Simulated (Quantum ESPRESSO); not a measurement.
# K2Pt (Fm-3m): modes at Γ and the response to a field, part 2 of 3

Aim: the zone-centre modes of K2Pt (Fm-3m).

Quantum ESPRESSO 7.5; DFT LDA, scalar-relativistic, plane waves, PseudoDojo norm-conserving pseudopotentials.

So far. Step 2 (A first look): A gap of 1.3 eV opens on this mesh, so the crystal is taken as an insulator; the start stands at -1.9 GPa. Step 4 (Ground state): The cell stands at -0.002 GPa, close enough for phonons.

## (5) Zone-centre response

At q = 0 one unit cell holds all displacements; symmetry groups them into irreducible representations that are solved one by one. The response to a field gives ε∞ and the Born charges, which polar modes need.

The input, ph.in:

```
phonons
 &inputph
    prefix='x',
    outdir='./tmp',
    fildyn='g.dyn',
    tr2_ph=1.0d-18,
    epsil=.true.,
 /
0.000000000000 0.000000000000 0.000000000000
```

Run with:

```bash
$ OMP_NUM_THREADS=1 mpirun -n 4 ph.x -nk 4 -in ph.in > ph.out
```

The program printed:

```text
[banners, grids, parts of the stress and lines that vanish by symmetry left out]
[banner, memory and clock lines left out]
Program PHONON v.7.5

     ./tmp/x.save/

     IMPORTANT: XC functional enforced from input :
     Exchange-correlation= PW
                           (   1   4   0   0   0   0   0)
     Any further DFT definition will be discarded
     Please, verify this is what you really want

     G-vector sticks info

     Reading collected, re-writing distributed wavefunctions in ./tmp/

     Number and degeneracy of irreps per q-point
       N         xq(1)         xq(2)         xq(3)   N irreps
       1   0.000000000   0.000000000   0.000000000       3
        3   3   3

     Calculation of q =    0.0000000   0.0000000   0.0000000

     phonons

     bravais-lattice index     =            2
     lattice parameter (alat)  =      13.7450  a.u.
     unit-cell volume          =     649.1885 (a.u.)^3
     number of atoms/cell      =            3
     number of atomic types    =            2
     kinetic-energy cut-off    =      92.0000  Ry
     charge density cut-off    =     368.0000  Ry
     convergence threshold     =      1.0E-18
     beta                      =       0.7000
     number of iterations used =            4
     Exchange-correlation= PW
                           (   1   4   0   0   0   0   0)

     celldm(1)=   13.74496  celldm(2)=    0.00000  celldm(3)=    0.00000
     celldm(4)=    0.00000  celldm(5)=    0.00000  celldm(6)=    0.00000

     crystal axes: (cart. coord. in units of alat)
               a(1) = ( -0.5000  0.0000  0.5000 )
               a(2) = (  0.0000  0.5000  0.5000 )
               a(3) = ( -0.5000  0.5000  0.0000 )

     reciprocal axes: (cart. coord. in units 2 pi/alat)
               b(1) = ( -1.0000 -1.0000  1.0000 )
               b(2) = (  1.0000  1.0000  1.0000 )
               b(3) = ( -1.0000  1.0000 -1.0000 )

     Atoms inside the unit cell:

     Cartesian axes

     site n.  atom      mass           positions (alat units)
        1  K      39.0983   tau(    1) = (   -0.25000    0.25000    0.25000  )
        2  K      39.0983   tau(    2) = (   -0.75000    0.75000    0.75000  )
        3  Pt    195.0840   tau(    3) = (    0.00000    0.00000    0.00000  )

     Computing dynamical matrix for
                    q = (   0.0000000   0.0000000   0.0000000 )

     49 Sym.Ops. (with q -> -q+G )

     G cutoff = 1761.0646  (  77377 G-vectors)     FFT grid: ( 60, 60, 60)
     number of k points=    16
                       cart. coord. in units 2pi/alat
        k(    1) = (   0.0000000   0.0000000   0.0000000), wk =   0.0092593
        k(    2) = (  -0.1666667   0.1666667  -0.1666667), wk =   0.0740741
        k(    3) = (  -0.3333333   0.3333333  -0.3333333), wk =   0.0740741
        [... further k-points left out ...]

     PseudoPot. # 1 for K  read from file:
     ./pseudo/K.upf
     Pseudo is Norm-conserving + core correction, Zval =  9.0
     Using radial grid of 2170 points,  6 beta functions with:
                l(1) =   0
                l(2) =   0
                l(3) =   1
                l(4) =   1
                l(5) =   2
                l(6) =   2

     PseudoPot. # 2 for Pt read from file:
     ./pseudo/Pt.upf
     Pseudo is Norm-conserving + core correction, Zval = 18.0
     Using radial grid of 1340 points,  8 beta functions with:
                l(1) =   0
                l(2) =   0
                l(3) =   1
                l(4) =   1
                l(5) =   2
                l(6) =   2
                l(7) =   3
                l(8) =   3

     Mode symmetry, O_h (m-3m)  point group:

     Electric field:
     Dielectric constant
     Born effective charges as d Force / d E

     Atomic displacements:
     There are    3 irreducible representations

     Representation     1      3 modes -  To be done

     Representation     2      3 modes -  To be done

     Representation     3      3 modes -  To be done

     Alpha used in Ewald sum =   2.8000

     Electric Fields Calculation

      iter #   1   av.it.:   9.9
      thresh= 1.000E-02 alpha_mix =  0.700 |ddv_scf|^2 =  3.897E-07

      iter #   2   av.it.:  19.5
      thresh= 6.243E-05 alpha_mix =  0.700 |ddv_scf|^2 =  4.740E-07

      iter #   3   av.it.:  18.4
      thresh= 6.885E-05 alpha_mix =  0.700 |ddv_scf|^2 =  4.591E-10

      iter #   4   av.it.:  19.1
      thresh= 2.143E-06 alpha_mix =  0.700 |ddv_scf|^2 =  1.610E-11

      iter #   5   av.it.:  19.2
      thresh= 4.013E-07 alpha_mix =  0.700 |ddv_scf|^2 =  6.737E-13

      iter #   6   av.it.:  18.8
      thresh= 8.208E-08 alpha_mix =  0.700 |ddv_scf|^2 =  9.567E-15

      iter #   7   av.it.:  19.0
      thresh= 9.781E-09 alpha_mix =  0.700 |ddv_scf|^2 =  6.024E-16

      iter #   8   av.it.:  19.6
      thresh= 2.454E-09 alpha_mix =  0.700 |ddv_scf|^2 =  1.105E-18

      iter #   9   av.it.:  19.2
      thresh= 1.051E-10 alpha_mix =  0.700 |ddv_scf|^2 =  9.168E-20

     End of electric fields calculation

          Dielectric constant in cartesian axis

          (       5.130292272      -0.000000000       0.000000000 )
          (       0.000000000       5.130292272      -0.000000000 )
          (       0.000000000      -0.000000000       5.130292272 )

          Effective charges (d Force / dE) in cartesian axis without acoustic sum rule applied (asr)

           atom    1  K     Mean Z*:        0.90252
      Ex  (        0.90252       -0.00000        0.00000 )
      Ey  (       -0.00000        0.90252        0.00000 )
      Ez  (        0.00000        0.00000        0.90252 )
           atom    2  K     Mean Z*:        0.90252
      Ex  (        0.90252        0.00000       -0.00000 )
      Ey  (        0.00000        0.90252       -0.00000 )
      Ez  (       -0.00000       -0.00000        0.90252 )
           atom    3  Pt    Mean Z*:       -1.80660
      Ex  (       -1.80660       -0.00000       -0.00000 )
      Ey  (       -0.00000       -1.80660        0.00000 )
      Ez  (       -0.00000       -0.00000       -1.80660 )

          Effective charges Sum: Mean:       -0.00156
             -0.00156        0.00000        0.00000
              0.00000       -0.00156       -0.00000
              0.00000       -0.00000       -0.00156

          Effective charges (d Force / dE) in cartesian axis with asr applied:
           atom    1  K     Mean Z*:        0.90304
      E*x (        0.90304       -0.00000        0.00000 )
      E*y (       -0.00000        0.90304        0.00000 )
      E*z (        0.00000        0.00000        0.90304 )
           atom    2  K     Mean Z*:        0.90304
      E*x (        0.90304        0.00000       -0.00000 )
      E*y (        0.00000        0.90304       -0.00000 )
      E*z (       -0.00000       -0.00000        0.90304 )
           atom    3  Pt    Mean Z*:       -1.80609
      E*x (       -1.80609       -0.00000       -0.00000 )
      E*y (       -0.00000       -1.80609        0.00000 )
      E*z (       -0.00000       -0.00000       -1.80609 )

     Representation #   1 modes #   1   2   3

     Self-consistent Calculation

      iter #   1   av.it.:   8.8
      thresh= 1.000E-02 alpha_mix =  0.700 |ddv_scf|^2 =  2.365E-07

      iter #   2   av.it.:  18.7
      thresh= 4.863E-05 alpha_mix =  0.700 |ddv_scf|^2 =  4.788E-08

      iter #   3   av.it.:  18.5
      thresh= 2.188E-05 alpha_mix =  0.700 |ddv_scf|^2 =  2.272E-10

      iter #   4   av.it.:  18.1
      thresh= 1.507E-06 alpha_mix =  0.700 |ddv_scf|^2 =  1.561E-12

      iter #   5   av.it.:  19.5
      thresh= 1.250E-07 alpha_mix =  0.700 |ddv_scf|^2 =  5.500E-15

[...]
End of self-consistent calculation

     Convergence has been achieved

     Representation #   2 modes #   4   5   6

     Self-consistent Calculation

[...]
End of self-consistent calculation

     Convergence has been achieved

     Representation #   3 modes #   7   8   9

     Self-consistent Calculation

[...]
iter #   2   av.it.:  20.0
      thresh= 3.778E-05 alpha_mix =  0.700 |ddv_scf|^2 =  6.332E-08

      iter #   3   av.it.:  19.9
      thresh= 2.516E-05 alpha_mix =  0.700 |ddv_scf|^2 =  5.102E-09

      iter #   4   av.it.:  19.6
      thresh= 7.143E-06 alpha_mix =  0.700 |ddv_scf|^2 =  4.773E-11

      iter #   5   av.it.:  19.1
      thresh= 6.909E-07 alpha_mix =  0.700 |ddv_scf|^2 =  1.453E-13

      iter #   6   av.it.:  20.3
      thresh= 3.812E-08 alpha_mix =  0.700 |ddv_scf|^2 =  1.613E-15

      iter #   7   av.it.:  19.7
      thresh= 4.017E-09 alpha_mix =  0.700 |ddv_scf|^2 =  2.760E-17

      iter #   8   av.it.:  20.2
      thresh= 5.254E-10 alpha_mix =  0.700 |ddv_scf|^2 =  7.317E-20

     End of self-consistent calculation

     Convergence has been achieved

     Number of q in the star =    1
     List of q in the star:
          1   0.000000000   0.000000000   0.000000000

          Dielectric constant in cartesian axis

          (       5.130292272      -0.000000000       0.000000000 )
          (       0.000000000       5.130292272      -0.000000000 )
          (       0.000000000      -0.000000000       5.130292272 )

          Effective charges (d Force / dE) in cartesian axis without acoustic sum rule applied (asr)

           atom    1  K     Mean Z*:        0.90252
      Ex  (        0.90252       -0.00000        0.00000 )
      Ey  (       -0.00000        0.90252        0.00000 )
      Ez  (        0.00000        0.00000        0.90252 )
           atom    2  K     Mean Z*:        0.90252
      Ex  (        0.90252        0.00000       -0.00000 )
      Ey  (        0.00000        0.90252       -0.00000 )
      Ez  (       -0.00000       -0.00000        0.90252 )
           atom    3  Pt    Mean Z*:       -1.80660
      Ex  (       -1.80660       -0.00000       -0.00000 )
      Ey  (       -0.00000       -1.80660        0.00000 )
      Ez  (       -0.00000       -0.00000       -1.80660 )

          Effective charges Sum: Mean:       -0.00156
             -0.00156        0.00000        0.00000
              0.00000       -0.00156       -0.00000
              0.00000       -0.00000       -0.00156

          Effective charges (d Force / dE) in cartesian axis with asr applied:
           atom    1  K     Mean Z*:        0.90304
      E*x (        0.90304       -0.00000        0.00000 )
      E*y (       -0.00000        0.90304        0.00000 )
      E*z (        0.00000        0.00000        0.90304 )
           atom    2  K     Mean Z*:        0.90304
      E*x (        0.90304        0.00000       -0.00000 )
      E*y (        0.00000        0.90304       -0.00000 )
      E*z (       -0.00000       -0.00000        0.90304 )
           atom    3  Pt    Mean Z*:       -1.80609
      E*x (       -1.80609       -0.00000       -0.00000 )
      E*y (       -0.00000       -1.80609        0.00000 )
      E*z (       -0.00000       -0.00000       -1.80609 )

     Diagonalizing the dynamical matrix

     q = (    0.000000000   0.000000000   0.000000000 )

 **************************************************************************
     freq (    1) =      -0.041915 [THz] =      -1.398133 [cm-1]
     freq (    2) =      -0.041915 [THz] =      -1.398133 [cm-1]
     freq (    3) =      -0.041915 [THz] =      -1.398133 [cm-1]
     freq (    4) =       3.065321 [THz] =     102.248114 [cm-1]
     freq (    5) =       3.065321 [THz] =     102.248114 [cm-1]
     freq (    6) =       3.065321 [THz] =     102.248114 [cm-1]
     freq (    7) =       3.797391 [THz] =     126.667316 [cm-1]
     freq (    8) =       3.797391 [THz] =     126.667316 [cm-1]
     freq (    9) =       3.797391 [THz] =     126.667316 [cm-1]
 **************************************************************************

     Mode symmetry, O_h (m-3m)  point group:

     freq (   1-   3) =         -1.4  [cm-1]   --> T_1u G_15  G_4- I
     freq (   4-   6) =        102.2  [cm-1]   --> T_1u G_15  G_4- I
     freq (   7-   9) =        126.7  [cm-1]   --> T_2g G_25' G_5+ R
```

Run time: 9.9 min. Hardware: 4 MPI ranks of Arm Neoverse V2, shared host; 39 min of CPU time.

This step gave:

```yaml
miss_of_the_charge_sum_rule: 0.001560 e
largest_acoustic_frequency_at_the_zone_centre_before_the_sum_rule: -1.4 cm⁻¹
highest_optical_zone_centre_mode_no_lo_to_term: 126.7 cm⁻¹
lowest_optical_zone_centre_mode: 102.2 cm⁻¹
mean_high_frequency_dielectric_constant: 5.130
largest_born_charge_in_size_third_of_the_trace: 1.807 e
```

Born charge (rows field, columns displacement), before the sum rule (e), principal values of the symmetric part by kind of site:

```tsv
atom	atoms with these values	low	middle	high	mean
K1	2	0.90	0.90	0.90	0.90
Pt3	1	-1.81	-1.81	-1.81	-1.81
```

In full for Pt3:

```
-1.81  0.00  0.00
 0.00 -1.81  0.00
 0.00  0.00 -1.81
```

High-frequency dielectric tensor:

```
5.13 0.00 0.00
0.00 5.13 0.00
0.00 0.00 5.13
```

The acoustic modes at Γ come out as far as 1.4 cm⁻¹ from zero, where they should vanish, a small numerical error; the Born charges miss their sum rule by 0.0016 e, which is good.

## (6) Zone-centre analysis

A rigid shift of the crystal must cost nothing, but grids and finite bases break this; the acoustic sum rule is imposed before the matrix is diagonalised again. With Born charges the intensities follow, and the static dielectric tensor.

The input, dynmat.in:

```
 &input
    fildyn='g.dyn',
    asr='simple',
    fileig='dynmat.eig',
    lperm=.true.,
 /
```

Run with:

```bash
$ dynmat.x -in dynmat.in > dynmat.out
```

The program printed:

```text
[banner, memory and clock lines left out]
Program DYNMAT v.7.5

     Reading Dynamical Matrix from file g.dyn
     ...Force constants read
     ...epsilon and Z* read
     A direction for q was not specified:TO-LO splitting will be absent

     Polarizability (A^3 units)
     multiply by 0.420740 for Clausius-Mossotti correction
        31.618782    0.000000    0.000000
        -0.000000   31.618782   -0.000000
         0.000000   -0.000000   31.618782

     IR activities are in (D/A)^2/amu units

# mode   [cm-1]    [THz]      IR
    1     -0.00   -0.0000    0.0000
    2     -0.00   -0.0000    0.0000
    3      0.00    0.0000    0.0000
    4    102.27    3.0658    1.3482
    5    102.27    3.0658    1.3482
    6    102.27    3.0658    1.3482
    7    126.69    3.7979    0.0000
    8    126.69    3.7979    0.0000
    9    126.69    3.7979    0.0000

Electronic dielectric permittivity tensor (relative, adimensional)
         5.130292    0.000000    0.000000
        -0.000000    5.130292   -0.000000
         0.000000   -0.000000    5.130292

 ... with zone-center polar mode contributions
         7.988310   -0.000000    0.000000
        -0.000000    7.988310    0.000000
         0.000000    0.000000    7.988310

[end of the log left out, with the tail of the file of modes that dynmat.x writes under the same name]
```

Elapsed: 0.49 s, on 1 thread.

Read from the output:

| Quantity | Value |
| --- | --- |
| lowest optical zone-centre mode | 102.3 cm⁻¹ |
| mean static dielectric constant | 7.988 |

Unit eigenvectors of the mass-weighted matrix after the sum rule; no LO-TO term. Modes at Γ, with each element's share of the kinetic energy:

```tsv
mode	frequency (cm⁻¹)	symmetry	K %	Pt %
1	0.0	acoustic	29	71
2	0.0	acoustic	29	71
3	0.0	acoustic	29	71
4	102.3	T1u	71	29
5	102.3	T1u	71	29
6	102.3	T1u	71	29
7	126.7	T2g	100	0
8	126.7	T2g	100	0
9	126.7	T2g	100	0
```

Displacements in mode 4 (102.3 cm⁻¹), the largest set to 1:
```
K1   0.00  0.00  1.00
K2   0.00  0.00  1.00
Pt3  0.00  0.00 -0.40
```

Displacements in mode 8 (126.7 cm⁻¹), the largest set to 1:
```
K1   0.00  0.00  1.00
K2   0.00  0.00 -1.00
Pt3  0.00  0.00  0.00
```

Degenerate modes summed, no LO-TO term. Lines of the infrared spectrum (strongest = 100):

```tsv
position (cm⁻¹)	lines merged	label	IR intensity, relative
102	3	T1u	100
127	3	T2g	0.0
```

Static dielectric tensor (ions relaxed, fixed cell):

```
7.99 0.00 0.00
0.00 7.99 0.00
0.00 0.00 7.99
```

The rule moves no optical mode by more than 0.1 cm⁻¹.

## (7) The LO-TO splitting (1 0 0)

A longitudinal polar mode sets up a macroscopic field that stiffens it; the term hangs on the direction from which q goes to zero.

The input, dynmat.in:

```
 &input
    fildyn='g.dyn',
    asr='simple',
    fileig='dynmat.eig',
    q(1)=1.0,
    q(2)=0.0,
    q(3)=0.0,
 /
```

Run with:

```bash
$ dynmat.x -in dynmat.in > dynmat.out
```

The program printed:

```text
[banner, memory and clock lines left out]
Program DYNMAT v.7.5

     Reading Dynamical Matrix from file g.dyn
     ...Force constants read
     ...epsilon and Z* read

     Polarizability (A^3 units)
     multiply by 0.420740 for Clausius-Mossotti correction
        31.618782    0.000000    0.000000
        -0.000000   31.618782   -0.000000
         0.000000   -0.000000   31.618782

     IR activities are in (D/A)^2/amu units

# mode   [cm-1]    [THz]      IR
    1     -0.00   -0.0000    0.0000
    2     -0.00   -0.0000    0.0000
    3      0.00    0.0000    0.0000
    4    102.27    3.0658    1.3482
    5    102.27    3.0658    1.3482
    6    126.69    3.7979    0.0000
    7    126.69    3.7979    0.0000
    8    126.69    3.7979    0.0000
    9    127.61    3.8257    1.3482

[end of the log left out, with the tail of the file of modes that dynmat.x writes under the same name]
```

Run time: 0.46 s. Hardware: 1 thread.

Read from the output:

- highest mode moved by the LO-TO term: 127.6 cm⁻¹

Zone-centre frequencies as printed; negative means imaginary. Modes:

```tsv
mode	frequency (cm⁻¹)
1	0
2	0
3	0
4	102.3
5	102.3
6	126.7
7	126.7
8	126.7
9	127.6
```

The field moves one mode, from 102 to 128 cm⁻¹; the others stay.

## (8) Self-consistent run for the response, volume × 0.94

Bonds stiffen under compression, so frequencies follow the volume; the atoms are not relaxed anew.

The input, scf.in:

```
 &control
    calculation='scf',
    prefix='x',
    outdir='./tmp',
    pseudo_dir='./pseudo',
    tprnfor=.true.,
    tstress=.true.,
 /
 &system
    ibrav=2,
    celldm(1)=13.46437568,
    nat=3,
    ntyp=2,
    ecutwfc=92.0,
    occupations='fixed',
    nbnd=20,
 /
 &electrons
    conv_thr=1.0d-12,
    mixing_beta=0.7,
    electron_maxstep=100,
 /
ATOMIC_SPECIES
 K      39.0983  K.upf
 Pt    195.0840  Pt.upf
ATOMIC_POSITIONS crystal
 K      0.250000000   0.250000000   0.250000000
 K      0.750000000   0.750000000   0.750000000
 Pt     0.000000000   0.000000000   0.000000000
K_POINTS automatic
 6 6 6 0 0 0
```

Run with:

```bash
$ OMP_NUM_THREADS=1 mpirun -n 4 pw.x -nk 4 -in scf.in > scf.out
```

The program printed:

```text
[banners, grids, parts of the stress and lines that vanish by symmetry left out]
[banner, memory and clock lines left out]
Program PWSCF v.7.5

[...]
kinetic-energy cutoff     =      92.0000  Ry
     charge density cutoff     =     368.0000  Ry
     scf convergence threshold =      1.0E-12
[...]
Exchange-correlation= SLA  PW   NOGX NOGC
                           (   1   4   0   0   0   0   0)
[...]
48 Sym. Ops., with inversion, found
[...]
number of k points=    16
[...]
End of self-consistent calculation
[...]
highest occupied, lowest unoccupied level (ev):     5.7471    7.3899
!    total energy              =    -381.03068027 Ry
[...]
convergence has been achieved in  11 iterations
[...]
atom    1 type  1   force =     0.00000000    0.00000000    0.00000000
     atom    2 type  1   force =     0.00000000    0.00000000    0.00000000
     atom    3 type  2   force =    -0.00000000    0.00000000   -0.00000000
     Total force =     0.000000     Total SCF correction =     0.000000
[...]
total   stress  (Ry/bohr**3)                   (kbar)     P=       14.88
[...]
XML data file, charge density, pseudopotentials, collected wavefunctions
```

The job ended after 17 s (4 MPI ranks; 68 s of CPU time).

Read from the output:

| Quantity | Value |
| --- | --- |
| volume per atom | 30.14 Å³ |
| pressure | 1.488 GPa |
| gap on the k-mesh | 1.643 eV |

(Continued in part 3 of 3.)

[Host names and launcher messages were left out of these logs when they were recorded.]

[Logs are printed without paths, hosts, clocks, repeated set-up lines and the standing remarks that a program may print on its own settings, such as how far it seeks lower states.]

[Hosts, paths, dates, database ids (printed as entryN), source tags and the programs' standing remarks are cut or masked in the printed files.]
